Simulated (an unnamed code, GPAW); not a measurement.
# Ballistic transport through a Na chain with two Fe atoms in line, from relaxation to T(E), part 2 of 4

Aim: the conductance of a Na chain with two Fe atoms in line after relaxation, and whether geometry, basis or functional moves it most.

GPAW 26.7.0 and the unnamed code; unnamed-code plane waves; relaxation of the junction with the lead ends held (the session's first sound run).

So far. Step 2 (Relaxation): The relaxation lowered the energy of the cell by 0.427 eV.

### 3. Plane-wave reference (PBE)

A plane-wave run comes first: its basis does not favour the atoms, so it serves as the reference for the orbital bases.

This step: unnamed-code plane waves; Landauer transmission by layers, zero bias (unnamed code).

Input file input.yaml:

```yaml
crystal:
  lattice:
    - [9.0, 0.0, 0.0]
    - [0.0, 9.0, 0.0]
    - [0.0, 0.0, 50.558]
  atoms:
    - { symbol: Na, position: [0.5, 0.5, 0.0326357846] }
    - { symbol: Na, position: [0.5, 0.5, 0.0979073539] }
    - { symbol: Na, position: [0.5, 0.5, 0.1631789232] }
    - { symbol: Na, position: [0.5, 0.5, 0.2284504925] }
    - { symbol: Na, position: [0.5, 0.5, 0.2937220618] }
    - { symbol: Na, position: [0.4097424805, 0.4568787452, 0.3622851091] }
    - { symbol: Na, position: [0.5880506194, 0.525119365, 0.4230248005] }
    - { symbol: Fe, position: [0.3754549131, 0.4457040765, 0.4650450709], spin: 3.0 }
    - { symbol: Fe, position: [0.4758286839, 0.4834306196, 0.5010842789], spin: 3.0 }
    - { symbol: Na, position: [0.4801098025, 0.4837441512, 0.5621341016] }
    - { symbol: Na, position: [0.4905014922, 0.490690234, 0.635008489] }
    - { symbol: Na, position: [0.5, 0.5, 0.7062779382] }
    - { symbol: Na, position: [0.5, 0.5, 0.7715495075] }
    - { symbol: Na, position: [0.5, 0.5, 0.8368210768] }
    - { symbol: Na, position: [0.5, 0.5, 0.9020926461] }
    - { symbol: Na, position: [0.5, 0.5, 0.9673642154] }
magnetization:
  spin_polarized: true
kpoints:
  mp_grid: { grid: [1, 1, 2] }
hamiltonian:
  xc: pbe
scf:
  occupations: { method: fermi_dirac, width: 0.1 }
output:
  transmission:
    leads: [[0, 1]]
    e_range: [-2, 2]
    de: 0.025
    kmesh: [1, 1]
    reduced_basis: true
  write_potential: true
  write_density: true
  volumetric_format: npy
  elf: true
```

On the command line:

```sh
dft run input.yaml --threads 4 --pin off --max-ram 8192MiB --backend cpu --events-out ev --progress --plain --runs-dir out
```

Numbers of over 12 decimals in the logs are rounded to 6 here.

The log of the run:

```text
[...]
Crystal: 16 atoms, lattice volume = 4095.198 Å³
Basis set: ecut = 420 eV, 79949 PW (Γ)
Bands: 99, of which v1, the nominal top of the filled ones, is band 79 counted from 1 (78 counted from 0)
Symmetry: 1 space group operations
[...]
k-points: 2
[...]
Starting moments: Σ|m| = 6 μB on 2 of 16 sites
[...]
SCF iter   1: F=—  HF=-29753.908272 eV  |F-HF|=—  |Δ(HF+E_count)|=         —  Δρ=9.52e-3 (↑8.18e-3 ↓9.52e-3)  dr2=4.51e1  dr2_m=8.65e-2  M=5.369 μB ∫|m|=5.720 μB  β_m=0.30  ethr=3.10e-3  ⟨swp⟩=17.2  Hψ=2246  notcnv=0
[...]
SCF iter  49: F=-29756.616897 eV  HF=-29756.616897 eV  |F-HF|=6.46e-8  |Δ(HF+E_count)|=   8.48e-8  Δρ=8.85e-7 (↑1.52e-7 ↓8.85e-7)  dr2=7.59e-8  dr2_m=6.84e-9  M=6.306 μB ∫|m|=9.091 μB  ethr=2.73e-11  ⟨swp⟩=7.8  Hψ=1948  notcnv=0
SCF 1 converged in 49 iterations: F = -29756.616897 eV  dr2 = 7.59e-8
[...]
transmission: 128 of 768 steps passed
transmission: 192 of 768 steps passed
[...]
transmission: 768 of 768 steps passed
[...]
SCF iter   4: F=—  HF=-29756.616890 eV  |F-HF|=—  |Δ(HF+E_count)|=   7.99e-6  Δρ=6.70e-6 (↑6.70e-6 ↓5.22e-6)  dr2=2.11e-6  dr2_m=9.35e-7  M=6.305 μB ∫|m|=9.091 μB  β_m=0.68  ethr=4.80e-11  ⟨swp⟩=1.0  Hψ=1223  notcnv=0
[...]
WARN: The output density's exchange-correlation potential varies sharply where the density is thin. Do not read a vacuum level from v_tot or v_xc, or from such a field of the output density. On a cell that repeats whose density bears no net charge and no dipole along the vacuum's axis use v_es (v_loc + v_h of the components); under efield.dipole_correction with no amplitude use v_es + v_field, which holds any externa [...]
SCF converged after 49 iterations
Magnetization: 6.3060 μB (82.1530 up, 75.8470 down)
Absolute magnetization: 9.1009 μB (∫|ρ↑−ρ↓|, with the PAW one-centre terms)
[...]
Per-site moments (μB) at R_I (Å): [(-0.000485686, 1.361250), (0.000398985, 1.361250), (-0.00219917, 1.361250), (0.000718284, 1.361250), (-0.00897581, 1.361250), (0.00352918, 1.451554), (-0.027025, 1.215660), (2.731672, 0.850520), (2.769454, 0.850520), (-0.010446, 1.273304), (0.00364688, 1.487157), (-0.00824445, 1.361250), (0.00114379, 1.361250), (-0.00190261, 1.361250), (0.000441661, 1.361250), (-0.000359245, 1.361250)]
Free energy (F): -29756.616897 eV
[...]
Internal energy: -29756.296982 eV  (E = F + TS)
E sigma→0 (E₀):  -29756.456940 eV
Entropy (-TS):   -0.319915 eV (-19.995 meV/atom)
Fermi energy:    -2.256783 eV
[...]
--- Band table (eV) ---
  k-point 0 ↑: bands = [... 75 lower, -3.1461, -3.1243, -3.0318, -2.9543, -2.7653, -2.6792, -2.4380, -2.1837, ... 16 higher]
  k-point 1 ↑: bands = [... 75 lower, -3.1518, -3.1084, -3.0576, -2.9143, -2.8260, -2.6012, -2.5055, -2.0893, ... 16 higher]
  k-point 0 ↓: bands = [... 75 lower, -2.3675, -2.1654, -1.9203, -1.7870, -1.7510, -1.6832, -1.2338, -1.2245, ... 16 higher]
  k-point 1 ↓: bands = [... 75 lower, -2.3783, -2.0259, -2.0087, -1.9129, -1.7005, -1.5022, -1.4639, -1.2132, ... 16 higher]
--- Transmission ---
  basis      : 717 plane waves across, 64 finite elements along
  points     : 1, standing for a mesh of 1 x 1
  filling    : by the input's occupations and mesh, since the crystals that have channels conduct as metals do. If one of these is a semiconductor, that mesh has misplaced its level
  energies   : 161 from -2.000000 to 2.000000 eV about the Fermi level, 0.025000 eV apart; the leads are filled to 0.000000 eV, and channels, transmission and decay are at 0.000000 eV
  crystal 0  : Na1, at the sites [0, 1], period 3.3000 Å, over 33.00 Å; its Hamiltonian steps by up to 4.0 meV
    offset         : up to 0.0000 Å between an atom of the period and one for which it stands
    filled         : 12.5 meV over the level at which it is neutral
    channels       : 1.000000e0 up, 1.000000e0 down
    conductance    : 9.5655e13 S/m² at 300 K; may be off by some 0.0 % by where its bands' edges are placed, 0.0 % from the distance to neutral
  junction   : crystal 0 to crystal 0, -0.00 to 47.26 Å
    transmission   : 1.008504e-1 up, 1.610403e-1 down
    error estimate : 1.630067e-5 up, 1.309776e-5 down from the reduction of the transverse basis, at the most 2.730331e-3 at 1.425000 eV
    conductance    : 1.3935e13 S/m² at 300 K (1.3931e13 on every other energy)
    error estimate : 0.0 % from the energy spacing and 0.0 % from band edges of the leads and from resonances (wavevectors taken as independent; lower de), 0.0 % from the reduction of the transverse basis, 3.8 % from the steps of its leads' Hamiltonians or their offsets (lay more layers), 4.8 % from the distance to neutral
    resistance     : 6.0691e-2 Ω µm² beyond half of each lead's own
```

Elapsed: 12 min, on 4 threads of AMD EPYC 7R43, shared host; peak memory 6.8 GiB; 29 min of CPU time.

In the SCF lines HF is the Harris–Foulkes energy and dr2 the Hartree energy of the density residual, in eV; the loop may stop once dr2 is under the threshold and the program's other checks hold. Hψ counts applications of the Hamiltonian.

Numbers from this step:

* free energy: -29756.6169 eV
* smearing term TS: 0.3199 eV
* absolute magnetization: 9.101 μB
* lead level: 0 eV from the Fermi level
* transmission at the Fermi level, spin up: 0.1009
* transmission at the Fermi level, spin down: 0.1610
* lead channels, spin up: 1
* lead channels, spin down: 1
* step of the potential along the lead: 4 meV
* offset of the lead: 0 Å
* filling of the lead less its bulk value, in size: 12.5 meV
* conductance: 0.1457 G₀

Each spin. Transmission, zone mean against energy, zero at the Fermi level:

| energy (eV) | T, spin up | T, spin down |
| --- | --- | --- |
| -2.000 | 0 | 0 |
| -1.900 | 0 | 0 |
| -1.800 | 0 | 0 |
| -1.700 | 0 | 0 |
| -1.600 | 0 | 0 |
| -1.500 | 0 | 0 |
| -1.400 | 0 | 0 |
| -1.300 | 0 | 0 |
| -1.200 | 0 | 0 |
| -1.100 | 0 | 0 |
| -1.000 | 0 | 0 |
| -0.900 | 0 | 0 |
| -0.800 | 0.158 | 0.0590 |
| -0.700 | 0.246 | 5.0e-4 |
| -0.600 | 0.274 | 0.494 |
| -0.500 | 0.327 | 0.893 |
| -0.400 | 0.606 | 0.935 |
| -0.375 | 0.626 | 0.913 |
| -0.300 | 0.413 | 0.945 |
| -0.200 | 0.134 | 0.502 |
| -0.100 | 0.0796 | 0.179 |
| 0.000 | 0.101 | 0.161 |
| 0.100 | 0.235 | 0.309 |
| 0.200 | 0.600 | 0.831 |
| 0.250 | 0.740 | 0.994 |
| 0.300 | 0.771 | 0.932 |
| 0.400 | 0.637 | 0.913 |
| 0.500 | 0.457 | 0.947 |
| 0.600 | 0.382 | 0.939 |
| 0.700 | 0.348 | 0.966 |
| 0.800 | 0.190 | 0.947 |
| 0.900 | 7.7e-5 | 0.936 |
| 1.000 | 0.212 | 0.957 |
| 1.025 | 0.298 | 0.979 |
| 1.100 | 0.521 | 0.801 |
| 1.200 | 0.691 | 0.726 |
| 1.300 | 0.774 | 0.0164 |
| 1.400 | 0.851 | 5.3e-4 |
| 1.500 | 0.953 | 0.147 |
| 1.600 | 0.996 | 0.988 |
| 1.700 | 0.777 | 0.888 |
| 1.800 | 0.767 | 1.01 |
| 1.900 | 0.986 | 1.23 |
| 1.950 | 1.04 | 1.40 |
| 2.000 | 0.999 | 1.64 |

Each spin. The open channels, zone mean by energy, zero at the Fermi level:

| energy (eV) | channels, spin up | channels, spin down |
| --- | --- | --- |
| -0.900 | 0 | 0 |
| -0.800 | 1 | 1 |
| -0.700 | 1 | 1 |
| -0.600 | 1 | 1 |
| -0.500 | 1 | 1 |
| -0.400 | 1 | 1 |
| -0.300 | 1 | 1 |
| -0.200 | 1 | 1 |
| -0.100 | 1 | 1 |
| 0.000 | 1 | 1 |
| 0.100 | 1 | 1 |
| 0.200 | 1 | 1 |
| 0.300 | 1 | 1 |
| 0.400 | 1 | 1 |
| 0.500 | 1 | 1 |
| 0.600 | 1 | 1 |
| 0.700 | 1 | 1 |
| 0.800 | 1 | 1 |
| 0.900 | 1 | 1 |
| 1.000 | 1 | 1 |
| 1.100 | 1 | 1 |
| 1.200 | 1 | 1 |
| 1.300 | 1 | 1 |
| 1.400 | 1 | 1 |
| 1.500 | 1 | 1 |
| 1.600 | 1 | 1 |
| 1.700 | 1 | 1 |
| 1.800 | 3 | 3 |
| 1.900 | 3 | 3 |
| 2.000 | 3 | 3 |

At 0.0000 eV from the Fermi level; k in fractions of b1, b2; points that symmetry leaves. k resolved, by row:

| spin | k1 | k2 | weight | t_junction_0 | channels_crystal_0 |
| --- | --- | --- | --- | --- | --- |
| up | 0 | 0 | 1 | 0.1008 | 1 |
| dn | 0 | 0 | 1 | 0.161 | 1 |

Crystal 0, spin up, k parallel (0, 0); distinct values, listed up to 1.5 1/Å. Table of Im kz of the slowest decaying states by energy, zero at the Fermi level:

| energy (eV) | decay 1 (Å⁻¹) | decay 2 (Å⁻¹) | decay 3 (Å⁻¹) | decay 4 (Å⁻¹) |
| --- | --- | --- | --- | --- |
| -2.0000 | 0.529 | 1.02 | 1.08 | 1.16 |
| -1.7500 | 0.467 | 0.982 | 1.05 | 1.13 |
| -1.5000 | 0.394 | 0.946 | 1.02 | 1.10 |
| -1.2500 | 0.303 | 0.909 | 0.989 | 1.07 |
| -1.0000 | 0.168 | 0.871 | 0.957 | 1.04 |
| -0.7500 | 0.831 | 0.923 | 1.01 | 1.15 |
| -0.5000 | 0.789 | 0.888 | 0.976 | 1.13 |
| -0.2500 | 0.744 | 0.851 | 0.941 | 1.10 |
| 0.0000 | 0.697 | 0.813 | 0.906 | 1.07 |
| 0.2500 | 0.646 | 0.773 | 0.869 | 1.03 |
| 0.5000 | 0.591 | 0.730 | 0.830 | 1.00 |
| 0.7500 | 0.530 | 0.685 | 0.790 | 0.969 |
| 1.0000 | 0.462 | 0.462 | 0.636 | 0.747 |
| 1.2500 | 0.381 | 0.583 | 0.702 | 0.899 |
| 1.5000 | 0.277 | 0.525 | 0.653 | 0.861 |
| 1.7500 | 0.0937 | 0.459 | 0.601 | 0.822 |
| 2.0000 | 0.382 | 0.544 | 0.781 | 0.858 |

Crystal 0, spin up, k parallel (0, 0). Table of Re kz of states that move upwards by energy, zero at the Fermi level:

| energy (eV) | channel 1 (Å⁻¹) | channel 2 (Å⁻¹) | channel 3 (Å⁻¹) |
| --- | --- | --- | --- |
| -0.900 | - | - | - |
| -0.800 | 0.151 | - | - |
| -0.700 | 0.220 | - | - |
| -0.600 | 0.272 | - | - |
| -0.500 | 0.316 | - | - |
| -0.400 | 0.355 | - | - |
| -0.300 | 0.389 | - | - |
| -0.200 | 0.421 | - | - |
| -0.100 | 0.451 | - | - |
| 0.000 | 0.479 | - | - |
| 0.100 | 0.506 | - | - |
| 0.200 | 0.531 | - | - |
| 0.300 | 0.556 | - | - |
| 0.400 | 0.579 | - | - |
| 0.500 | 0.601 | - | - |
| 0.600 | 0.623 | - | - |
| 0.700 | 0.644 | - | - |
| 0.800 | 0.665 | - | - |
| 0.900 | 0.685 | - | - |
| 1.000 | 0.705 | - | - |
| 1.100 | 0.724 | - | - |
| 1.200 | 0.743 | - | - |
| 1.300 | 0.761 | - | - |
| 1.400 | 0.780 | - | - |
| 1.500 | 0.798 | - | - |
| 1.600 | 0.816 | - | - |
| 1.700 | 0.834 | - | - |
| 1.800 | 0.0696 | 0.0696 | 0.853 |
| 1.900 | 0.179 | 0.179 | 0.872 |
| 2.000 | 0.243 | 0.243 | 0.893 |

Crystal 0, spin dn, k parallel (0, 0); distinct values, listed up to 1.5 1/Å. The Im kz of the slowest decaying states by energy, zero at the Fermi level:

| energy (eV) | decay 1 (Å⁻¹) | decay 2 (Å⁻¹) | decay 3 (Å⁻¹) | decay 4 (Å⁻¹) |
| --- | --- | --- | --- | --- |
| -2.0000 | 0.529 | 1.02 | 1.08 | 1.16 |
| -1.7500 | 0.466 | 0.981 | 1.05 | 1.13 |
| -1.5000 | 0.393 | 0.946 | 1.02 | 1.10 |
| -1.2500 | 0.302 | 0.909 | 0.989 | 1.07 |
| -1.0000 | 0.167 | 0.871 | 0.956 | 1.04 |
| -0.7500 | 0.831 | 0.923 | 1.01 | 1.15 |
| -0.5000 | 0.788 | 0.888 | 0.975 | 1.13 |
| -0.2500 | 0.744 | 0.851 | 0.941 | 1.10 |
| 0.0000 | 0.697 | 0.813 | 0.906 | 1.07 |
| 0.2500 | 0.646 | 0.773 | 0.869 | 1.03 |
| 0.5000 | 0.591 | 0.730 | 0.83 | 1.00 |
| 0.7500 | 0.530 | 0.685 | 0.789 | 0.969 |
| 1.0000 | 0.461 | 0.636 | 0.747 | 0.934 |
| 1.2500 | 0.380 | 0.583 | 0.701 | 0.898 |
| 1.5000 | 0.276 | 0.525 | 0.653 | 0.861 |
| 1.7500 | 0.0906 | 0.0906 | 0.459 | 0.601 |
| 2.0000 | 0.381 | 0.543 | 0.781 | 0.858 |

Crystal 0, spin dn, k parallel (0, 0). Table of Re kz of states that move upwards by energy, zero at the Fermi level:

| energy (eV) | channel 1 (Å⁻¹) | channel 2 (Å⁻¹) | channel 3 (Å⁻¹) |
| --- | --- | --- | --- |
| -1.000 | - | - | - |
| -0.800 | 0.152 | - | - |
| -0.600 | 0.273 | - | - |
| -0.400 | 0.355 | - | - |
| -0.200 | 0.422 | - | - |
| 0.000 | 0.480 | - | - |
| 0.200 | 0.532 | - | - |
| 0.400 | 0.579 | - | - |
| 0.600 | 0.624 | - | - |
| 0.800 | 0.665 | - | - |
| 1.000 | 0.705 | - | - |
| 1.200 | 0.743 | - | - |
| 1.400 | 0.780 | - | - |
| 1.600 | 0.816 | - | - |
| 1.800 | 0.0735 | 0.0735 | 0.853 |
| 2.000 | 0.245 | 0.245 | 0.893 |

The electrostatic potential energy of an electron (with the applied field's), less the Fermi level, planar mean oscillates, so the rows of the table below give means over windows of 3.3 Å about each position, cut where the curve ends. Its first 14 maxima inside the range that stand out by 2 % of the span (Å: eV): 3.4: 2.90, 6.6: 2.90, 10.0: 2.89, 13.2: 2.89, 16.6: 2.86, 19.8: 2.64, 22.5: 2.50, 24.4: 2.76, 26.7: 3.13, 30.3: 2.93, 33.8: 2.95, 37.4: 2.90, 40.6: 2.89, 44.0: 2.90. Its first 14 minima: 1.7: 1.57, 4.9: 1.57, 8.3: 1.56, 11.5: 1.57, 14.9: 1.51, 18.3: 1.47, 21.3: 1.43, 23.5: 1.51, 25.3: 1.71, 28.4: 1.55, 32.2: 1.55, 35.7: 1.54, 39.0: 1.57, 42.3: 1.56.

Table of electrostatic potential energy of an electron (with the applied field's), less the Fermi level, planar mean by z; means over each step:

| z (Å) | electrostatic potential energy of an electron (with the applied field's), less the Fermi level, planar mean (eV) |
| --- | --- |
| 1.65 | 2.44 |
| 4.95 | 2.44 |
| 8.25 | 2.44 |
| 11.55 | 2.44 |
| 14.85 | 2.40 |
| 18.15 | 2.33 |
| 21.45 | 2.18 |
| 24.75 | 2.15 |
| 28.05 | 2.49 |
| 31.35 | 2.44 |
| 34.65 | 2.48 |
| 37.95 | 2.44 |
| 41.25 | 2.44 |
| 44.55 | 2.44 |
| 47.85 | 2.44 |

Valence density, planar mean against z:

| z (Å) | density (e/Å³) | rho spin (e/Å³) |
| --- | --- | --- |
| 0 | 0.00436 | -7.9e-4 |
| 1 | 0.0133 | -3.7e-4 |
| 2 | 0.0689 | 2.0e-4 |
| 3 | 0.00437 | 7.3e-4 |
| 4 | 0.00543 | 5.6e-4 |
| 5 | 0.136 | -2.6e-5 |
| 6 | 0.00486 | -6.1e-4 |
| 7 | 0.00444 | -7.3e-4 |
| 8 | 0.0983 | -2.0e-4 |
| 9 | 0.00836 | 4.1e-4 |
| 10 | 0.00433 | 8.0e-4 |
| 11 | 0.0244 | 3.5e-4 |
| 12 | 0.0432 | -2.4e-4 |
| 13 | 0.00445 | -8.6e-4 |
| 14 | 0.00651 | -6.4e-4 |
| 15 | 0.123 | 1.6e-5 |
| 16 | 0.00418 | 6.5e-4 |
| 17 | 0.00414 | 8.3e-4 |
| 18 | 0.0782 | 2.7e-4 |
| 19 | 0.0117 | -5.0e-4 |
| 20 | 0.00425 | -0.00108 |
| 21 | 0.0589 | -5.0e-4 |
| 22 | 0.0197 | 0.00112 |
| 23 | 0.0663 | 0.0147 |
| 24 | 0.0772 | 0.0112 |
| 25 | 0.132 | 0.0248 |
| 26 | 0.0322 | 0.00938 |
| 27 | 0.00555 | 0.00179 |
| 28 | 0.0492 | -1.7e-5 |
| 29 | 0.0199 | -8.8e-4 |
| 30 | 0.00353 | -0.00145 |
| 31 | 0.00417 | -9.3e-4 |
| 32 | 0.132 | -2.4e-6 |
| 33 | 0.00548 | 8.0e-4 |
| 34 | 0.00378 | 0.00104 |
| 35 | 0.0100 | 4.0e-4 |
| 36 | 0.0856 | -3.4e-4 |
| 37 | 0.00446 | -9.7e-4 |
| 38 | 0.00510 | -7.0e-4 |
| 39 | 0.139 | 3.5e-5 |
| 40 | 0.00509 | 6.9e-4 |
| 41 | 0.00436 | 8.0e-4 |
| 42 | 0.0805 | 1.7e-4 |
| 43 | 0.0107 | -4.6e-4 |
| 44 | 0.00437 | -8.4e-4 |
| 45 | 0.0176 | -3.4e-4 |
| 46 | 0.0573 | 2.5e-4 |
| 47 | 0.00436 | 7.7e-4 |
| 48 | 0.00574 | 5.3e-4 |
| 49 | 0.134 | -7.8e-5 |
| 50 | 0.00467 | -6.4e-4 |

Spin density in the ca plane at fractional y = 0.483, with atoms of Na and Fe within 0.2 Å of it.

Values in e/Å³, 13 rows by 16 columns, each cell a mean:
```
0.0 0.0 0.0 0.0 0.0 0.0 0.0 0.0 0.0 0.0 0.0 0.0 0.0 0.0 0.0 0.0
0.0 0.0 0.0 0.0 0.0 0.0 0.0 0.0 0.0 0.0 0.0 0.0 0.0 0.0 0.0 0.0
0.0 0.0 0.0 0.0 0.0 0.0 0.0 0.0 0.0 0.0 0.0 0.0 0.0 0.0 0.0 0.0
0.0 0.0 0.0 0.0 0.0 0.0 0.0 0.0 0.0 0.0 0.0 0.0 0.0 0.0 0.0 0.0
0.0 0.0 0.0 0.0 0.0 0.0 0.0 0.0 0.0 0.0 0.0 0.0 0.0 0.0 0.0 0.0
0.0 0.0 0.0 0.0 0.0 0.0 0.0 0.0 0.0 0.0 0.2 0.2 0.0 0.0 0.0 0.0
0.0 0.0 0.0 0.0 0.0 0.0 0.0 0.0 0.0 0.0 1.5 2.0 0.1 0.0 0.0 0.0
0.0 0.0 0.0 0.0 0.0 0.0 0.0 0.0 0.4 1.1 0.4 0.7 0.0 0.0 0.0 0.0
0.0 0.0 0.0 0.0 0.0 0.0 0.0 0.0 0.3 1.1 0.0 0.0 0.0 0.0 0.0 0.0
0.0 0.0 0.0 0.0 0.0 0.0 0.0 0.0 0.1 0.1 0.0 0.0 0.0 0.0 0.0 0.0
0.0 0.0 0.0 0.0 0.0 0.0 0.0 0.0 0.0 0.0 0.0 0.0 0.0 0.0 0.0 0.0
0.0 0.0 0.0 0.0 0.0 0.0 0.0 0.0 0.0 0.0 0.0 0.0 0.0 0.0 0.0 0.0
0.0 0.0 0.0 0.0 0.0 0.0 0.0 0.0 0.0 0.0 0.0 0.0 0.0 0.0 0.0 0.0
```
Columns run along c (16.0 Å, from fractional 0.29 to 0.60 of the cell), rows up along a (9.0 Å). Atoms in or near the plane, at fractional coordinates: Na at (0.29, 0.50), Fe at (0.50, 0.48), Na at (0.56, 0.48).

Electrostatic potential energy in the ca plane at fractional y = 0.483, with atoms of Na and Fe within 0.2 Å of it. With pseudopotentials it is smooth inside the atoms' cores, unlike the true potential.

Values in eV, 13 rows by 16 columns, each cell a mean:
```
  1   1   1   1   1   0   0   0   1   1   1   1   1   1   1   1
  1   1   1   1   1   0   0   0   0   1   1   1   1   1   1   1
  0   1   1   1   1   0  -1  -1   0   1   1   1   1   1   1   1
  0   0   1   1   1   0  -3  -4  -1   1   1   1   1   0   0   0
 -3  -1   0   0   0  -1 -12 -17  -2   1  -1  -1   0  -1  -2   0
-22  -6   0  -1  -2  -2 -18 -25  -2   0 -13 -15  -1  -8 -12  -2
-40 -10  -1 -10 -11  -2  -4  -6  -4  -7 -31 -35  -3 -22 -33  -3
-13  -4  -2 -25 -28  -2   0  -1 -19 -34 -23 -25  -2 -11 -18  -2
 -2  -1  -1 -11 -12  -1   1   0 -18 -34  -4  -2   0  -2  -3  -1
  0   0   0  -2  -2   0   1   1  -3  -7   0   1   1   0   0   0
  1   1   0   0   0   0   1   1   0   0   1   1   1   1   1   1
  1   1   1   0   0   1   1   1   1   1   1   1   1   1   1   1
  1   1   1   1   1   1   1   1   1   1   1   1   1   1   1   1
```
Columns run along c (16.0 Å, from fractional 0.29 to 0.60 of the cell; values clipped at the 3rd and 97th percentile), rows up along a (9.0 Å). Atoms in or near the plane, at fractional coordinates: Na at (0.29, 0.50), Fe at (0.50, 0.48), Na at (0.56, 0.48).

ELF in the ca plane at fractional y = 0.483, with atoms of Na and Fe within 0.2 Å of it. It is the smooth field of the valence electrons, not physical close to the nuclei.

Values, 13 rows by 16 columns, each cell a mean:
```
0.12 0.10 0.15 0.25 0.31 0.29 0.15 0.04 0.01 0.00 0.00 0.00 0.01 0.03 0.09 0.20
0.31 0.21 0.18 0.27 0.47 0.62 0.51 0.22 0.04 0.01 0.01 0.02 0.05 0.10 0.20 0.37
0.64 0.51 0.42 0.49 0.73 0.82 0.39 0.15 0.11 0.04 0.05 0.12 0.22 0.32 0.46 0.68
0.58 0.67 0.74 0.78 0.90 0.72 0.07 0.04 0.14 0.19 0.19 0.27 0.47 0.53 0.60 0.88
0.07 0.31 0.90 0.88 0.93 0.56 0.27 0.37 0.21 0.46 0.27 0.28 0.58 0.26 0.16 0.81
0.45 0.16 0.84 0.39 0.40 0.56 0.34 0.43 0.33 0.54 0.26 0.25 0.44 0.18 0.27 0.49
0.49 0.24 0.59 0.21 0.23 0.50 0.14 0.15 0.33 0.31 0.47 0.53 0.31 0.35 0.45 0.35
0.29 0.21 0.49 0.41 0.44 0.40 0.59 0.45 0.29 0.43 0.33 0.35 0.39 0.24 0.37 0.43
0.21 0.64 0.58 0.24 0.27 0.39 0.64 0.45 0.28 0.42 0.36 0.28 0.52 0.16 0.08 0.72
0.74 0.88 0.82 0.17 0.11 0.53 0.39 0.36 0.21 0.18 0.42 0.38 0.37 0.39 0.49 0.88
0.57 0.72 0.86 0.73 0.63 0.49 0.17 0.23 0.24 0.22 0.29 0.19 0.13 0.21 0.44 0.72
0.26 0.40 0.64 0.77 0.67 0.28 0.06 0.09 0.14 0.14 0.11 0.05 0.03 0.06 0.19 0.41
0.11 0.16 0.32 0.47 0.42 0.18 0.04 0.02 0.03 0.04 0.02 0.01 0.01 0.02 0.09 0.21
```
Columns run along c (16.0 Å, from fractional 0.29 to 0.60 of the cell), rows up along a (9.0 Å). Atoms in or near the plane, at fractional coordinates: Na at (0.29, 0.50), Fe at (0.50, 0.48), Na at (0.56, 0.48).

T at the Fermi level is 0.131 of 1 open channels a spin.

(Continued in part 3 of 4.)

[Logs are printed without paths, hosts, clocks, repeated set-up lines and the standing remarks that a program may print on its own settings, such as how far it seeks lower states.]

[Hosts, paths, dates, database ids (printed as entryN), source tags and the programs' standing remarks are cut or masked in the printed files.]
